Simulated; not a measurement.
# I(V) of Li(100) + 1 ML Cl (hollow) / vacuum / Li(100)

Does a monolayer on one electrode make the current depend on the sign of the bias? Case: Li(100) + 1 ML Cl (hollow) / vacuum / Li(100).

Calculated with an electronic-structure code; plane-wave DFT, PBE, PAW files; relaxation of a short slab with its outermost layers held, in the first sound run; inputs show where later runs differ.

## Step 1: Set-up

The cell holds 9 atoms: 8 Li and 1 Cl. Cell: a = 3.510 Å, b = 3.510 Å, c = 30.630 Å, α = 90.0°, β = 90.0°, γ = 90.0°. It derives from Li. Vacuum lies along c.

## Step 2: Relaxation of a short slab

The distances at the junction aren't known in advance. A short slab of four layers a side finds them cheaply; its lowest layers are held, and so are the top ones, which fixes the distance between the electrodes.

input.yaml reads:

```yaml
crystal:
  lattice:
    - [3.51, 0.0, 0.0]
    - [0.0, 3.51, 0.0]
    - [0.0, 0.0, 30.63]
  atoms:
    - { symbol: Li, position: [0.5, 0.5, 0.1958863859] }
    - { symbol: Li, position: [0.0, 0.0, 0.2531831538] }
    - { symbol: Li, position: [0.5, 0.5, 0.3104799216] }
    - { symbol: Li, position: [0.0, 0.0, 0.3677766895] }
    - { symbol: Cl, position: [0.5, 0.5, 0.3873653281] }
    - { symbol: Li, position: [0.0, 0.0, 0.5342801175] }
    - { symbol: Li, position: [0.5, 0.5, 0.5915768854] }
    - { symbol: Li, position: [0.0, 0.0, 0.6488736533] }
    - { symbol: Li, position: [0.5, 0.5, 0.7061704212] }
kpoints:
  mp_grid: { grid: [7, 7, 1] }
hamiltonian:
  xc: pbe
scf:
  occupations: { method: fermi_dirac, width: 0.1 }
relax:
  f_tol: 0.03
  max_steps: 80
  constraints: [{ sites: [0, 1, 8, 7] }]
output:
  write_potential: true
  write_density: true
  volumetric_format: npy
```

Command:

```console
> dft run input.yaml --threads 8 --pin off --max-ram 14336MiB --backend cpu --events-out ev --progress --plain --runs-dir out
```

Numbers of over 12 decimals in the logs are rounded to 6 here.

The log of the run:

```text
Engine: dft, aarch64-unknown-linux-gnu
Pseudopotentials: kind: paw
Pseudopotential: Li, paw, valence charge 3, recommended cutoff 420 eV (normal), Li.paw
Pseudopotential: Cl, paw, valence charge 7, recommended cutoff 420 eV (normal), Cl.paw
Functional definition: PBE
  parameter kappa = 0.804
  parameter beta = 0.066725
  exchange = pbe_x(kappa = kappa, mu = beta*pi^2/3)
  correlation = pbe_c(beta = beta)
Crystal: 9 atoms, lattice volume = 377.365 Å³
Basis set: ecut = 420 eV, 7371 PW (Γ), exchange–correlation on 48×48×432 points (8 copies of the dense FFT grid, shifted against one another)
Bands: 25, of which v1, the nominal top of the filled ones, is band 16 counted from 1 (15 counted from 0)
Symmetry: 8 space group operations
Space group: P4mm (ITA 99), of the structure as read, at distance tolerance 7.2e-5 Å
k-points: 10 of 49
Non-local potential: Li, projectors of the file, l = 0: 3, l = 1: 2, l = 2: 1
Non-local potential: Cl, projectors of the file, l = 0: 2, l = 1: 2, l = 2: 2
PAW form: soft (Blöchl's): semilocal exchange-correlation on the pseudo side does not see the compensation charge
PAW one-centre angular grid: Li, 110 points (default); XC on 64 Gauss nodes
PAW one-centre angular grid: Cl, 110 points (default); XC on 64 Gauss nodes
Initial density: superposition of atomic densities (neutral atoms: chi_scale 0, normalization atom), corrected by the library's trained network
Initial wavefunctions: pseudopotential atomic-orbital guess
Functional: x = pbe(κ = 0.804, μ = 0.219515), c = pbe(β = 0.066725)
SCF iter   1: F=—  HF=-2719.620177 eV  |F-HF|=—  |Δ(HF+E_count)|=         —  Δρ=6.83e-3  dr2=2.61e1  ethr=1.77e-3  ⟨swp⟩=8.8  Hψ=1539  notcnv=0
preconditioner: auto → LDOS  [metal: Δε(μ)=0.199 eV  Ē_g=5.360 eV  σ=0.100 eV  W_gap=0.43  n_scr=20 (ndim 8)  ℏωp=6.9 eV  f_vac=0.369  D(μ)=3.56/eV (n_scr^D=12)  β→1.0]
SCF iter   2: F=—  HF=-2719.263343 eV  |F-HF|=—  |Δ(HF+E_count)|=   3.57e-1  Δρ=1.94e-3  dr2=1.34e0  ethr=1.77e-3  ⟨swp⟩=2.3  Hψ=392  notcnv=0  defer=2
SCF iter   3: F=—  HF=-2719.242128 eV  |F-HF|=—  |Δ(HF+E_count)|=   2.12e-2  Δρ=6.38e-4  dr2=2.55e-2  ethr=1.77e-3  ⟨swp⟩=1.8  Hψ=276  notcnv=0  defer=3
SCF iter   4: F=—  HF=-2719.241252 eV  |F-HF|=—  |Δ(HF+E_count)|=   8.76e-4  Δρ=2.07e-4  dr2=1.35e-3  ethr=8.24e-5  ⟨swp⟩=1.7  Hψ=326  notcnv=0  defer=2
SCF iter   5: F=—  HF=-2719.241232 eV  |F-HF|=—  |Δ(HF+E_count)|=   1.94e-5  Δρ=9.62e-5  dr2=1.94e-4  ethr=4.36e-6  ⟨swp⟩=2.0  Hψ=279  notcnv=0  defer=2
SCF iter   6: F=-2719.241220 eV  HF=-2719.241228 eV  |F-HF|=8.16e-6  |Δ(HF+E_count)|=   4.75e-6  Δρ=2.29e-5  dr2=1.39e-5  ethr=7.26e-8  ⟨swp⟩=9.0  Hψ=1548  notcnv=0
SCF 1 converged in 6 iterations: F = -2719.241220 eV  dr2 = 1.39e-5
  greatest PAW one-centre occupation: 1.000 electrons in one spin orbital (limit 2), on the Li atom at site 5 (counted from 0), in its partial waves of l = 0
relax step   1: F+E_penalty+E_count = -2719.24121950 eV  Δ(F+E_penalty+E_count) = +0.000e0 eV  max|allowed force component| = 3.129e-1 eV/Å  Δτ_max = 0.0000 Å  (6 SCF iters, dr2 threshold 2.25e-5 eV, accepted)
Initial density: handed on by an earlier stage of this run
Initial wavefunctions: those handed on with the density
iter 1 solved again at ethr=1.66e-3 eV; its pass at ethr=3.10e-3 eV (dr2=5.14e-1 eV) is discarded
SCF iter   1: F=—  HF=-2719.300073 eV  |F-HF|=—  |Δ(HF+E_count)|=         —  Δρ=1.76e-3  dr2=5.01e-1  ethr=1.66e-3  ⟨swp⟩=1.0  Hψ=1045  notcnv=0  defer=2
preconditioner: auto → LDOS  [metal: Δε(μ)=0.087 eV  Ē_g=5.427 eV  σ=0.100 eV  W_gap=0.21  n_scr=20 (ndim 8)  ℏωp=6.9 eV  f_vac=0.354  D(μ)=4.10/eV (n_scr^D=12)  β→1.0]
SCF iter   2: F=—  HF=-2719.283377 eV  |F-HF|=—  |Δ(HF+E_count)|=   1.67e-2  Δρ=8.31e-4  dr2=1.17e-2  ethr=1.62e-3  ⟨swp⟩=2.0  Hψ=268  notcnv=0  defer=2
SCF iter   3: F=—  HF=-2719.283241 eV  |F-HF|=—  |Δ(HF+E_count)|=   1.36e-4  Δρ=4.60e-4  dr2=2.81e-3  ethr=3.77e-5  ⟨swp⟩=2.0  Hψ=410  notcnv=0  defer=2
SCF iter   4: F=—  HF=-2719.282720 eV  |F-HF|=—  |Δ(HF+E_count)|=   5.21e-4  Δρ=9.92e-5  dr2=1.44e-4  ethr=9.07e-6  ⟨swp⟩=2.0  Hψ=278  notcnv=0  defer=2
SCF iter   5: F=—  HF=-2719.282731 eV  |F-HF|=—  |Δ(HF+E_count)|=   1.07e-5  Δρ=4.49e-5  dr2=2.49e-5  ethr=4.64e-7  ⟨swp⟩=2.0  Hψ=272  notcnv=0  defer=2
SCF iter   6: F=-2719.282733 eV  HF=-2719.282734 eV  |F-HF|=4.18e-7  |Δ(HF+E_count)|=   3.12e-6  Δρ=1.11e-5  dr2=1.19e-6  ethr=1.97e-8  ⟨swp⟩=9.5  Hψ=1681  notcnv=0
SCF 2 converged in 6 iterations: F = -2719.282733 eV  dr2 = 1.19e-6
  greatest PAW one-centre occupation: 1.000 electrons in one spin orbital (limit 2), on the Li atom at site 0 (counted from 0), in its partial waves of l = 0
relax step   2: F+E_penalty+E_count = -2719.28273325 eV  Δ(F+E_penalty+E_count) = -4.151e-2 eV  max|allowed force component| = 5.701e-2 eV/Å  Δτ_max = 0.1904 Å  (6 SCF iters, dr2 threshold 6.12e-6 eV, accepted)
iter 1 solved again at ethr=1.23e-3 eV; its pass at ethr=3.10e-3 eV (dr2=3.81e-1 eV) is discarded
SCF iter   1: F=—  HF=-2719.297430 eV  |F-HF|=—  |Δ(HF+E_count)|=         —  Δρ=1.41e-3  dr2=3.69e-1  ethr=1.23e-3  ⟨swp⟩=1.0  Hψ=1033  notcnv=0  defer=2
preconditioner: auto → LDOS  [metal: Δε(μ)=0.084 eV  Ē_g=5.542 eV  σ=0.100 eV  W_gap=0.20  n_scr=20 (ndim 8)  ℏωp=6.9 eV  f_vac=0.352  D(μ)=3.99/eV (n_scr^D=12)  β→1.0]
SCF iter   2: F=—  HF=-2719.291161 eV  |F-HF|=—  |Δ(HF+E_count)|=   6.27e-3  Δρ=8.23e-4  dr2=1.57e-2  ethr=1.19e-3  ⟨swp⟩=1.6  Hψ=254  notcnv=0  defer=2
SCF iter   3: F=—  HF=-2719.289773 eV  |F-HF|=—  |Δ(HF+E_count)|=   1.39e-3  Δρ=3.66e-4  dr2=1.65e-3  ethr=5.05e-5  ⟨swp⟩=2.0  Hψ=336  notcnv=0  defer=2
SCF iter   4: F=—  HF=-2719.289528 eV  |F-HF|=—  |Δ(HF+E_count)|=   2.45e-4  Δρ=5.01e-5  dr2=3.25e-5  ethr=5.31e-6  ⟨swp⟩=2.0  Hψ=280  notcnv=0  defer=2
SCF iter   5: F=—  HF=-2719.289555 eV  |F-HF|=—  |Δ(HF+E_count)|=   2.65e-5  Δρ=2.23e-5  dr2=4.49e-6  ethr=1.05e-7  ⟨swp⟩=2.3  Hψ=335  notcnv=0  defer=2
SCF iter   6: F=—  HF=-2719.289555 eV  |F-HF|=—  |Δ(HF+E_count)|=   3.29e-7  Δρ=6.69e-6  dr2=3.65e-7  ethr=1.45e-8  ⟨swp⟩=2.0  Hψ=316  notcnv=0  defer=2
SCF iter   7: F=-2719.289555 eV  HF=-2719.289555 eV  |F-HF|=2.63e-9  |Δ(HF+E_count)|=   1.21e-8  Δρ=1.72e-6  dr2=2.36e-8  ethr=3.23e-10  ⟨swp⟩=8.7  Hψ=1253  notcnv=0
SCF 3 converged in 7 iterations: F = -2719.289555 eV  dr2 = 2.36e-8
  greatest PAW one-centre occupation: 1.000 electrons in one spin orbital (limit 2), on the Li atom at site 8 (counted from 0), in its partial waves of l = 0
relax step   3: F+E_penalty+E_count = -2719.28955500 eV  Δ(F+E_penalty+E_count) = -6.822e-3 eV  max|allowed force component| = 3.716e-2 eV/Å  Δτ_max = 0.1277 Å  (7 SCF iters, accepted)
[...]
relax step   4: F+E_penalty+E_count = -2719.29128360 eV  Δ(F+E_penalty+E_count) = -1.729e-3 eV  max|allowed force component| = 1.231e-2 eV/Å  Δτ_max = 0.0559 Å  (7 SCF iters, accepted)
SCF iter   1: F=—  HF=-2719.292079 eV  |F-HF|=—  |Δ(HF+E_count)|=         —  Δρ=4.40e-4  dr2=3.45e-2  ethr=1.31e-3  ⟨swp⟩=2.4  Hψ=495  notcnv=0  defer=2
preconditioner: auto → LDOS  [metal: Δε(μ)=0.140 eV  Ē_g=5.554 eV  σ=0.100 eV  W_gap=0.32  n_scr=20 (ndim 8)  ℏωp=6.9 eV  f_vac=0.354  D(μ)=4.13/eV (n_scr^D=12)  β→1.0]
SCF iter   2: F=—  HF=-2719.291644 eV  |F-HF|=—  |Δ(HF+E_count)|=   4.35e-4  Δρ=2.12e-4  dr2=1.30e-3  ethr=1.11e-4  ⟨swp⟩=1.2  Hψ=332  notcnv=0  defer=1
SCF iter   3: F=—  HF=-2719.291563 eV  |F-HF|=—  |Δ(HF+E_count)|=   8.10e-5  Δρ=1.15e-4  dr2=1.29e-4  ethr=4.19e-6  ⟨swp⟩=2.0  Hψ=279  notcnv=0  defer=1
SCF iter   4: F=—  HF=-2719.291541 eV  |F-HF|=—  |Δ(HF+E_count)|=   2.15e-5  Δρ=2.16e-5  dr2=5.79e-6  ethr=4.15e-7  ⟨swp⟩=2.0  Hψ=288  notcnv=0  defer=1
SCF iter   5: F=—  HF=-2719.291499 eV  |F-HF|=—  |Δ(HF+E_count)|=   4.27e-5  Δρ=1.01e-5  dr2=1.03e-6  ethr=1.87e-8  ⟨swp⟩=2.0  Hψ=368  notcnv=0  defer=1
SCF iter   6: F=—  HF=-2719.291499 eV  |F-HF|=—  |Δ(HF+E_count)|=   3.20e-8  Δρ=3.34e-6  dr2=1.09e-7  ethr=3.32e-9  ⟨swp⟩=2.0  Hψ=301  notcnv=0  defer=1
SCF iter   7: F=-2719.291499 eV  HF=-2719.291499 eV  |F-HF|=1.26e-9  |Δ(HF+E_count)|=   1.11e-9  Δρ=8.42e-7  dr2=6.74e-9  ethr=3.23e-10  ⟨swp⟩=8.0  Hψ=1210  notcnv=0
SCF 5 converged in 7 iterations: F = -2719.291499 eV  dr2 = 6.74e-9
relax step   5: F+E_penalty+E_count = -2719.29149872 eV  Δ(F+E_penalty+E_count) = -2.151e-4 eV  max|allowed force component| = 3.126e-3 eV/Å  Δτ_max = 0.0310 Å  (7 SCF iters, accepted)
NSCF: frozen V_eff on 10 k-points
the band table was solved once a step of the walk had ended and its energy, with any forces and stress, was formed, with the checks that follow a solve (1489 applications of the Hamiltonian). They found nothing against the state; the energy, forces and stress were not computed again (output.eigenvalues in the input reference)
WARN: The output density's exchange-correlation potential varies sharply where the density is thin. Do not read a vacuum level from v_tot or v_xc, or from such a field of the output density. On a cell that repeats whose density bears no net charge and no dipole along the vacuum's axis use v_es (v_loc + v_h of the components); under efield.dipole_correction with no amplitude use v_es + v_field, which holds any externa [...]
SCF converged after 7 iterations
Free energy (F): -2719.291499 eV
Harris-Foulkes:  -2719.291499 eV  (|F-HF|=1.26e-9)
Internal energy: -2719.153805 eV  (E = F + TS)
E sigma→0 (E₀):  -2719.222652 eV
Entropy (-TS):   -0.137694 eV (-15.299 meV/atom)
Fermi energy:    -0.558539 eV
--- Per-component energies (eV) ---
  E_band       = -845.802232
  E_kinetic    = 328.640844
  E_local      = -8765.454720  (includes V_loc(G=0)·N_el)
  E_nonlocal   = -237.802314
  E_hartree    = 4075.644470
  E_xc         = -186.677590
  E_vxc        = -224.369330  (∫ρ·V_xc dr)
  E_paw        = -827.332905  (= ΣΔE_a)
  E_vpaw       = -98.107073  (= ΣTr[D̂ρ^β])
  E_aug_tail   = 0.000196  (compensation charges beyond the density's cutoff)
  E_ewald      = 2893.828215
  E_smearing   = -0.137694  (= −TS)
  E_closure    = -0.000000  (closes the sum)
  Σ components = -2719.291499   (vs F -2719.291499, Δ=0.00e0)
--- Forces (eV/Å), atoms counted from 1 ---
  atom   1  Li     0.00000000     0.00000000    -0.04266577
  atom   2  Li     0.00000000     0.00000000     0.04594880
  atom   3  Li     0.00000000     0.00000000    -0.00312631
  atom   4  Li    -0.00000000     0.00000000    -0.00093827
  atom   5  Cl     0.00000000     0.00000000     0.00215723
  atom   6  Li    -0.00000000     0.00000000     0.00162429
  atom   7  Li    -0.00000000     0.00000000    -0.00250451
  atom   8  Li    -0.00000000     0.00000000    -0.00254910
  atom   9  Li     0.00000000     0.00000000     0.00205111
  max |Σ_I F_I| component: 2.52e-6 eV/Å
--- Band table (eV; the first three rows and the last of 10) ---
  k-point 0: bands = [... 12 lower, -3.7357, -3.4579, -2.6258, -1.7844, -1.1125, 0.0351, 0.3696, 1.6897, ... 5 higher]
  k-point 1: bands = [... 12 lower, -3.5478, -3.2697, -2.4337, -1.5954, -0.9178, 0.2605, 0.5297, 1.9029, ... 5 higher]
  k-point 2: bands = [... 12 lower, -2.9827, -2.7183, -1.8663, -1.1071, -0.3866, 0.5492, 0.6660, 1.5045, ... 5 higher]
  k-point 9: bands = [... 12 lower, -0.5132, -0.2548, 0.1492, 0.4418, 0.7712, 1.2702, 1.6050, 2.2447, ... 5 higher]
--- Relaxed structure (5 steps of the walk, 5 accepted, 0 SCFs on fresh bases) ---
  F+E_penalty+E_count = -2719.29149872 eV   max|allowed force component| = 3.126e-3 eV/Å
  atoms:
    - { symbol: Li, position: [0.5, 0.5, 0.1958863859] }
    - { symbol: Li, position: [0.0, 0.0, 0.2531831538] }
    - { symbol: Li, position: [0.5, 0.5, 0.311613] }
    - { symbol: Li, position: [0, 0.0, 0.380999] }
    - { symbol: Cl, position: [0.5, 0.5, 0.390602] }
    - { symbol: Li, position: [0, 0.0, 0.538518] }
    - { symbol: Li, position: [0.5, 0.5, 0.596114] }
    - { symbol: Li, position: [0.0, 0.0, 0.6488736533] }
    - { symbol: Li, position: [0.5, 0.5, 0.7061704212] }
```

Wall time 10 s (8 threads of Arm Neoverse N1, shared host); peak memory 0.77 GiB; 69 s of CPU time.

This run has no spin polarisation although its electron count is odd.

Step by step:

| step | energy less that of the first step (eV) | largest force component (eV/Å) |
| --- | --- | --- |
| 1 | 0.0000 | 0.3129 |
| 2 | -0.0415 | 0.0570 |
| 3 | -0.0483 | 0.0372 |
| 4 | -0.0501 | 0.0123 |
| 5 | -0.0503 | 0.0031 |

The run keeps the 8 symmetry operations that it works with, so distortions that break them were not tested.

The atoms that moved most (Å):

| atom | dx | dy | dz | length |
| --- | --- | --- | --- | --- |
| Li4 | 0.000 | 0.000 | 0.405 | 0.405 |
| Li7 | 0.000 | 0.000 | 0.139 | 0.139 |
| Li6 | 0.000 | 0.000 | 0.130 | 0.130 |
| Cl5 | 0.000 | 0.000 | 0.099 | 0.099 |
| Li3 | 0.000 | 0.000 | 0.035 | 0.035 |

This step gave:

| Quantity | Value |
| --- | --- |
| free energy | -2719.2915 eV |
| energy at zero smearing | -2719.2227 eV |
| Fermi energy | -0.5585 eV |

The largest force component on a free atom ends at 0.0031 eV/Å, under the tolerance of 0.03, after 5 steps.

[end of part 1 of 2]

[Logs are printed without paths, hosts, clocks, repeated set-up lines and the standing remarks that a program may print on its own settings, such as how far it seeks lower states.]

[Hosts, paths, dates, database ids (printed as entryN), source tags and the programs' standing remarks are cut or masked in the printed files.]
